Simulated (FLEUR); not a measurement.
# AlFe3: energy against a fixed spin moment

How stiff is the moment of AlFe3, and are there other minima?

Main program and level: FLEUR MaX-R8.1; LDA (Moruzzi-Janak-Williams); all-electron FLAPW, Dirac cores, scalar-relativistic bands.

## Step 1: The starting structure

The structure is cubic, space group Fm-3m (No. 225). Conventional cell: a = 5.774 Å, b = 5.774 Å, c = 5.774 Å, α = 90.00°, β = 90.00°, γ = 90.00°. Nearest to Al lie 8 Fe at 2.50 Å. Nearest to Fe lie 8 Fe at 2.50 Å. Fe has 4 Al at 2.50 Å and 4 Fe at 2.50 Å nearest. Farther neighbours are not listed.

Coordinates:

```xyz
4
Lattice="0.0000 2.8871 2.8871 2.8871 0.0000 2.8871 2.8871 2.8871 0.0000" Properties=species:S:1:pos:R:3 pbc="T T T"
Al    0.0000    0.0000    0.0000
Fe    2.8871    2.8871    2.8871
Fe    1.4436    1.4436    1.4436
Fe    4.3307    4.3307    4.3307
```

The cell comes from a database of computed structures and need not be the stable phase.

## Step 2: The free run

The free run tells which range of moments is worth scanning.

inpgen writes inp.xml from crystal.txt; cutoffs, mixing, functional, smearing and local orbitals are then set in the file. The k list default-1 (kpts.xml, not shown) is a Γ-centred 8×8×8 mesh; where the ranks do not divide the number of points, some are split in two of half the weight.

The input, inp.xml:

```
<?xml version="1.0" encoding="UTF-8" standalone="no"?>
<fleurInput fleurInputVersion="0.39">
   <comment>
      AlFe3
   </comment>
   <calculationSetup>
      <cutoffs Kmax="4.12" Gmax="12.4" GmaxXC="12.4" numbands="0"/>
      <scfLoop itmax="90" minDistance="0.00002" maxIterBroyd="15" imix="Anderson" alpha="0.05" precondParam="0.5" spinf="2.0" sdNocoIR="T"/>
      <coreElectrons ctail="T" frcor="F" kcrel="0" coretail_lmax="0"/>
      <xcFunctional name="mjw" relativisticCorrections="F"/>
      <magnetism jspins="2"/>
      <soc l_soc="F" theta="0.0" phi="0.0" spav="F"/>
      <expertModes spex="0" secvar="F"/>
      <geometryOptimization l_f="F" forcealpha="1.0" forcemix="BFGS" epsdisp="0.00001" epsforce="0.00001"/>
      <ldaU l_linMix="F" mixParam="0.05" spinf="1.0"/>
   </calculationSetup>
   <cell>
      <bzIntegration valenceElectrons="51.0" mode="hist" fermiSmearingEnergy="0.00293995">
         <kPointListSelection listName="default-1"/>
         <xi:include xmlns:xi="http://www.w3.org/2001/XInclude" href="kpts.xml"> </xi:include>
      </bzIntegration>
      <xi:include xmlns:xi="http://www.w3.org/2001/XInclude" href="sym.xml"> </xi:include>
      <bulkLattice scale="1.0">
         <bravaisMatrix>
            <row-1>    0.0000000000000000     5.4559079451549755     5.4559079451549755</row-1>
            <row-2>    5.4559079451549755     0.0000000000000000     5.4559079451549755</row-2>
            <row-3>    5.4559079451549755     5.4559079451549755     0.0000000000000000</row-3>
         </bravaisMatrix>
      </bulkLattice>
   </cell>
   <atomSpecies>
      <species name="Aluminum (Al)" element="Al" atomicNumber="13">
         <mtSphere radius="1.82" gridPoints="603" logIncrement="0.019"/>
         <atomicCutoffs lmax="8" lnonsphr="6"/>
         <electronConfig flipSpins="F">
            <coreConfig>(1s1/2) (2s1/2) (2p1/2) (2p3/2)</coreConfig>
            <valenceConfig>(3s1/2) (3p1/2) (3p3/2)</valenceConfig>
            <stateOccupation state="(3p1/2)" spinUp="0.166667" spinDown="0.166667"/>
            <stateOccupation state="(3p3/2)" spinUp="0.333333" spinDown="0.333333"/>
         </electronConfig>
         <energyParameters s="3" p="3" d="3" f="4"/>
      </species>
      <species name="Iron (Fe) 2.801" element="Fe" atomicNumber="26">
         <mtSphere radius="2.3" gridPoints="761" logIncrement="0.016"/>
         <atomicCutoffs lmax="8" lnonsphr="6"/>
         <electronConfig flipSpins="F">
            <coreConfig>(1s1/2) (2s1/2) (2p1/2) (2p3/2)</coreConfig>
            <valenceConfig>(3s1/2) (3p1/2) (3p3/2) (4s1/2) (3d3/2) (3d5/2)</valenceConfig>
            <stateOccupation state="(3d3/2)" spinUp="1.4005" spinDown="0.9995"/>
            <stateOccupation state="(3d5/2)" spinUp="3.0" spinDown="0.6"/>
         </electronConfig>
         <energyParameters s="4" p="4" d="3" f="4"/>
         <lo type="SCLO" l="0" n="3" eDeriv="0"/>
         <lo type="SCLO" l="1" n="3" eDeriv="0"/>
      </species>
   </atomSpecies>
   <atomGroups>
      <atomGroup species="Aluminum (Al)">
         <relPos label="                   1">.0000000000 .0000000000 .0000000000</relPos>
         <force calculate="T" relaxXYZ="TTT"/>
      </atomGroup>
      <atomGroup species="Iron (Fe) 2.801">
         <relPos label="                   2">1.000/2.000 1.000/2.000 1.000/2.000</relPos>
         <force calculate="T" relaxXYZ="TTT"/>
      </atomGroup>
      <atomGroup species="Iron (Fe) 2.801">
         <relPos label="                   3">1.000/4.000 1.000/4.000 1.000/4.000</relPos>
         <relPos label="                   4">-1.000/4.000 -1.000/4.000 -1.000/4.000</relPos>
         <force calculate="T" relaxXYZ="TTT"/>
      </atomGroup>
   </atomGroups>
   <output dos="F" band="F" slice="F">
      <bandDOS minEnergy="-.5*Htr" maxEnergy="0.5*Htr" sigma="0.015" storeEVData="T"/>
      <plotting iplot="0" polar="F">
         <plot TwoD="T" vec1="  1.0  0.0  0.0" vec2="  0.0  1.0  0.0" vec3="  0.0  0.0  1.0" zero="  0.0  0.0  0.0" file="plot"/>
      </plotting>
      <moessbauerParams electricFieldGradient="F" isomerShift="F" coreHyperfine="F" valenceHyperfine="F"/>
   </output>
</fleurInput>
```

The input, crystal.txt:

```
AlFe3
&input film=F cartesian=F /
0.00000000000  2.88714214940  2.88714214940
2.88714214940  0.00000000000  2.88714214940
2.88714214940  2.88714214940  0.00000000000
1.8897261246
1.0 1.0 1.0

4
13 0.00000000000  0.00000000000  0.00000000000
26 0.50000000000  0.50000000000  0.50000000000 : 2.801
26 0.25000000000  0.25000000000  0.25000000000 : 2.801
26 0.75000000000  0.75000000000  0.75000000000 : 2.801

&kpt div1=8 div2=8 div3=8 gamma=T /
```

Launch:

```
OMP_NUM_THREADS=1 inpgen -f crystal.txt > inpgen.log  # inp.xml is then edited as shown
OMP_NUM_THREADS=1 mpirun -n 4 fleur_MPI > fleur.log
```

What it wrote:

```text
Welcome to FLEUR        (www.flapw.de)
      MaX-Release 8.1          (www.max-centre.eu)

 ========== k-point set info ==========
 Selected k-point list: default-1
 k-point list type: mesh
 0 x 0 x 0
 Number of k points: 32

 ------------Calculation Setup---------------------------
 Number of MPI-tasks      :            4
 Number of PE/node        :            4
 Number of OMP-threads    :            1
 k-points in parallel     :            4
 pe's per k-point         :            1
 No of k-point loops      :            8
 Eigenvalue solver        :       lapack
 Number of basis functions:          416
 Approximate size of matrices (H+S) per k-point:         0.003 GB
 --------------------------------------------------------
 Iteration:     1   Distance:      13.23501445 me/bohr^3
 Iteration:     2   Distance:      12.70869704 me/bohr^3
 Iteration:     3   Distance:       6.57820472 me/bohr^3
 Iteration:     4   Distance:       5.08143731 me/bohr^3
 Iteration:     5   Distance:       2.95942797 me/bohr^3
 Iteration:     6   Distance:       2.42389496 me/bohr^3
 Iteration:     7   Distance:       1.45244495 me/bohr^3
 Iteration:     8   Distance:       1.52247880 me/bohr^3
 Iteration:     9   Distance:       0.43031147 me/bohr^3
 Iteration:    10   Distance:       0.36958732 me/bohr^3
 Iteration:    11   Distance:       0.12899764 me/bohr^3
 Iteration:    12   Distance:       0.22570746 me/bohr^3
 Iteration:    13   Distance:       0.08395805 me/bohr^3
 Iteration:    14   Distance:       0.08234728 me/bohr^3
 Iteration:    15   Distance:       0.02634494 me/bohr^3
 Iteration:    16   Distance:       0.02541974 me/bohr^3
 Iteration:    17   Distance:       0.02061469 me/bohr^3
 Iteration:    18   Distance:       0.00508661 me/bohr^3
 Iteration:    19   Distance:       0.00210235 me/bohr^3
 Iteration:    20   Distance:       0.00150060 me/bohr^3
 Iteration:    21   Distance:       0.00356934 me/bohr^3
 Iteration:    22   Distance:       0.00072627 me/bohr^3
 Iteration:    23   Distance:       0.00012018 me/bohr^3
 Iteration:    24   Distance:       0.00014079 me/bohr^3
 Iteration:    25   Distance:       0.00001415 me/bohr^3

 ********************************************************************
 Run finished successfully
 Stop message:
   all done
 ********************************************************************

--- out.xml (last complete iteration) ---
<iteration numberForCurrentRun="   25" overallNumber="   25">
         [... left out ...]
         <bandgap value="0.0004711034" units="eV"/>
         <sumValenceSingleParticleEnergies value="-38.0794470262" units="Htr"/>
         <FermiEnergy value="0.3503563325" units="Htr"/>
         <valenceDensity>
            <mtCharges spin="1">
               <mtCharge atomType="1" total="0.3337627" s="0.1572532" p="0.1469452" d="0.0268523" f="0.0023377"/>
               <mtCharge atomType="2" total="8.6487463" s="1.1951135" p="3.1785064" d="4.2569680" f="0.0141566"/>
               <mtCharge atomType="3" total="8.4099638" s="1.1798524" p="3.1771741" d="4.0404313" f="0.0098122"/>
            </mtCharges>
            <mtCharges spin="2">
               <mtCharge atomType="1" total="0.3733108" s="0.1637843" p="0.1782856" d="0.0290856" f="0.0019139"/>
               <mtCharge atomType="2" total="6.2554742" s="1.1985247" p="3.2016414" d="1.8416097" f="0.0114383"/>
               <mtCharge atomType="3" total="6.5514348" s="1.1844146" p="3.1998741" d="2.1575756" f="0.0079585"/>
            </mtCharges>
            <spinDependentCharge spin="1" total="28.4476329" interstitial="2.6451964" mtSpheres="25.8024365"/>
            <spinDependentCharge spin="2" total="22.5523671" interstitial="2.8207126" mtSpheres="19.7316546"/>
            <totalCharge value="51.0000000000"/>
         </valenceDensity>
         [... left out ...]
         <allElectronCharges>
            <spinDependentCharge spin="1" total="48.4476328" interstitial="2.6594022" mtSpheres="45.7882306"/>
            <spinDependentCharge spin="2" total="42.5523671" interstitial="2.8350059" mtSpheres="39.7173612"/>
            <totalCharge value="90.9999999790"/>
         </allElectronCharges>
         <magneticMomentsInMTSpheres units="muBohr">
            <globalMagMoment atomType="1" vec="0.00000   0.00000  -0.03946"/>
            <localMagMoment atomType="1" vec="0.00000   0.00000  -0.03946"/>
            <globalMagMoment atomType="2" vec="0.00000   0.00000   2.39327"/>
            <localMagMoment atomType="2" vec="0.00000   0.00000   2.39327"/>
            <globalMagMoment atomType="3" vec="0.00000   0.00000   1.85853"/>
            <localMagMoment atomType="3" vec="0.00000   0.00000   1.85853"/>
         </magneticMomentsInMTSpheres>
         <moessbauerParams unitsHFF="kG" unitsIS="e/bohr^3" unitsEFG="Htr/bohr^2">
         </moessbauerParams>
         <totalEnergy value="    -4053.5802523343" units="Htr">
            <sumOfEigenvalues value="    -2328.4976620432">
               <coreElectrons value="-2290.4182150169"/>
               <valenceElectrons value="-38.0794470262"/>
            </sumOfEigenvalues>
            <densityCoulombPotentialIntegral value="-6195.7562056940"/>
            <densityEffectivePotentialIntegral value="-6432.0743769454"/>
            <chargeDenXCDenIntegral value="-178.6377266703"/>
            <FockExchangeEnergyValence value="0.0000000000"/>
            <FockExchangeEnergyCore value="0.0000000000"/>
            <atomTypeDependentContributions atomType="1">
               <electronNucleiInteractionDifferentMTs value="284.5033472935"/>
               <MadelungTerm value="-8.8113477339"/>
            </atomTypeDependentContributions>
            <atomTypeDependentContributions atomType="2">
               <electronNucleiInteractionDifferentMTs value="1518.4337666366"/>
               <MadelungTerm value="-10.6326720181"/>
            </atomTypeDependentContributions>
            <atomTypeDependentContributions atomType="3">
               <electronNucleiInteractionDifferentMTs value="3037.8125393836"/>
               <MadelungTerm value="-20.4474646537"/>
            </atomTypeDependentContributions>
            <tkbTimesEntropy value="0.0029812665"/>
            <freeEnergy value="-4053.5832336008"/>
            <extrapolationTo0K value="-4053.5817429675"/>
         </totalEnergy>
         <densityConvergence units="me/bohr^3">
            <chargeDensity spin="1" distance="0.0000074996"/>
            <chargeDensity spin="2" distance="0.0000087414"/>
            <overallChargeDensity distance="0.0000141531"/>
            <spinDensity distance="0.0000080623"/>
         </densityConvergence>
      </iteration>
```

It took 53 s on 4 MPI ranks of Arm Neoverse N1, shared host; peak memory 0.22 GiB; 3.5 min of CPU time.

Spin moment in the muffin-tin sphere by atom:

```
atom  spin moment in the muffin-tin sphere (μB)
 Al1                                      -0.04
 Fe2                                       2.39
 Fe3                                       1.86
 Fe4                                       1.86
```

Read from the output:

```yaml
free_energy: -110303.6190 eV
program_s_band_gap_on_this_mesh_in_a_metal_only_a_level_spacing: 4.71e-4 eV
magnetization: 5.895 μB
final_state: ferromagnetic
```

After 25 cycles the largest moment stands at 2.39 μB.

## Step 3: No spin polarisation

inp.xml, as its differences from that of step 2:

```diff
@@ -10,3 +10,3 @@
       <xcFunctional name="mjw" relativisticCorrections="F"/>
-      <magnetism jspins="2"/>
+      <magnetism jspins="1"/>
       <soc l_soc="F" theta="0.0" phi="0.0" spav="F"/>
@@ -42,3 +42,3 @@
       </species>
-      <species name="Iron (Fe) 2.801" element="Fe" atomicNumber="26">
+      <species name="Iron (Fe)" element="Fe" atomicNumber="26">
          <mtSphere radius="2.3" gridPoints="761" logIncrement="0.016"/>
@@ -48,4 +48,4 @@
             <valenceConfig>(3s1/2) (3p1/2) (3p3/2) (4s1/2) (3d3/2) (3d5/2)</valenceConfig>
-            <stateOccupation state="(3d3/2)" spinUp="1.4005" spinDown="0.9995"/>
-            <stateOccupation state="(3d5/2)" spinUp="3.0" spinDown="0.6"/>
+            <stateOccupation state="(3d3/2)" spinUp="1.200000" spinDown="1.200000"/>
+            <stateOccupation state="(3d5/2)" spinUp="1.800000" spinDown="1.800000"/>
          </electronConfig>
@@ -61,3 +61,3 @@
       </atomGroup>
-      <atomGroup species="Iron (Fe) 2.801">
+      <atomGroup species="Iron (Fe)">
          <relPos label="                   2">1.000/2.000 1.000/2.000 1.000/2.000</relPos>
@@ -65,3 +65,3 @@
       </atomGroup>
-      <atomGroup species="Iron (Fe) 2.801">
+      <atomGroup species="Iron (Fe)">
          <relPos label="                   3">1.000/4.000 1.000/4.000 1.000/4.000</relPos>
```

The input, crystal.txt:

```
AlFe3
&input film=F cartesian=F /
0.00000000000  2.88714214940  2.88714214940
2.88714214940  0.00000000000  2.88714214940
2.88714214940  2.88714214940  0.00000000000
1.8897261246
1.0 1.0 1.0

4
13 0.00000000000  0.00000000000  0.00000000000
26 0.50000000000  0.50000000000  0.50000000000
26 0.25000000000  0.25000000000  0.25000000000
26 0.75000000000  0.75000000000  0.75000000000

&kpt div1=8 div2=8 div3=8 gamma=T /
```

What it wrote:

```text
[banner, memory and clock lines left out]
Welcome to FLEUR        (www.flapw.de)
      MaX-Release 8.1          (www.max-centre.eu)

 ========== k-point set info ==========
 Selected k-point list: default-1
 k-point list type: mesh
 0 x 0 x 0
 Number of k points: 32

 [... set-up left out ...]
 Iteration:     1   Distance:      15.20197202 me/bohr^3
 Iteration:     2   Distance:      13.10417086 me/bohr^3
 Iteration:     3   Distance:      12.18607878 me/bohr^3
 Iteration:     4   Distance:       4.28243211 me/bohr^3
 Iteration:     5   Distance:       3.99674859 me/bohr^3
 Iteration:     6   Distance:       1.94207626 me/bohr^3
 Iteration:     7   Distance:       1.47128418 me/bohr^3
 Iteration:     8   Distance:       0.42485928 me/bohr^3
[... lines left out ...]
 Iteration:    14   Distance:       0.00108900 me/bohr^3
 Iteration:    15   Distance:       0.00021666 me/bohr^3
 Iteration:    16   Distance:       0.00010887 me/bohr^3
 Iteration:    17   Distance:       0.00009339 me/bohr^3
 Iteration:    18   Distance:       0.00005028 me/bohr^3
 Iteration:    19   Distance:       0.00000882 me/bohr^3

 ********************************************************************
 Run finished successfully
 Stop message:
   all done
 ********************************************************************

--- out.xml (last complete iteration) ---
<iteration numberForCurrentRun="   19" overallNumber="   19">
         [... left out ...]
         <bandgap value="0.0042042116" units="eV"/>
         <sumValenceSingleParticleEnergies value="-38.2233729824" units="Htr"/>
         <FermiEnergy value="0.3500596171" units="Htr"/>
         [... left out ...]
         <totalEnergy value="    -4053.5454967587" units="Htr">
            <sumOfEigenvalues value="    -2329.0336362182">
               <coreElectrons value="-2290.8102632358"/>
               <valenceElectrons value="-38.2233729824"/>
            </sumOfEigenvalues>
         [... left out ...]
            <freeEnergy value="-4053.5534302805"/>
            <extrapolationTo0K value="-4053.5494635196"/>
         </totalEnergy>
         <densityConvergence units="me/bohr^3">
            <chargeDensity spin="1" distance="0.0000088213"/>
         </densityConvergence>
      </iteration>
```

Run time: 42 s. Hardware: 4 MPI ranks; peak memory 0.2 GiB; 2.3 min of CPU time.

Read from the output:

| Item | Value |
| --- | --- |
| free energy | -110302.8081 eV |
| program's band gap on this mesh (in a metal only a level spacing) | 0.004204 eV |
| final state | non-magnetic (no spin polarisation) |

Its energy lies +811.0 meV a cell from the free run's.

[end of part 1 of 2]

[Logs and program files are shortened in this print: banners, set-up blocks, solver, clock and traceback lines can be left out without a mark of their own.]

[Logs are printed without paths, hosts, clocks, repeated set-up lines and the standing remarks that a program may print on its own settings, such as how far it seeks lower states.]

[Hosts, paths, dates, database ids (printed as entryN), source tags and the programs' standing remarks are cut or masked in the printed files.]

[Where a cell is said to come from a database of computed structures, the database is the Materials Project.]
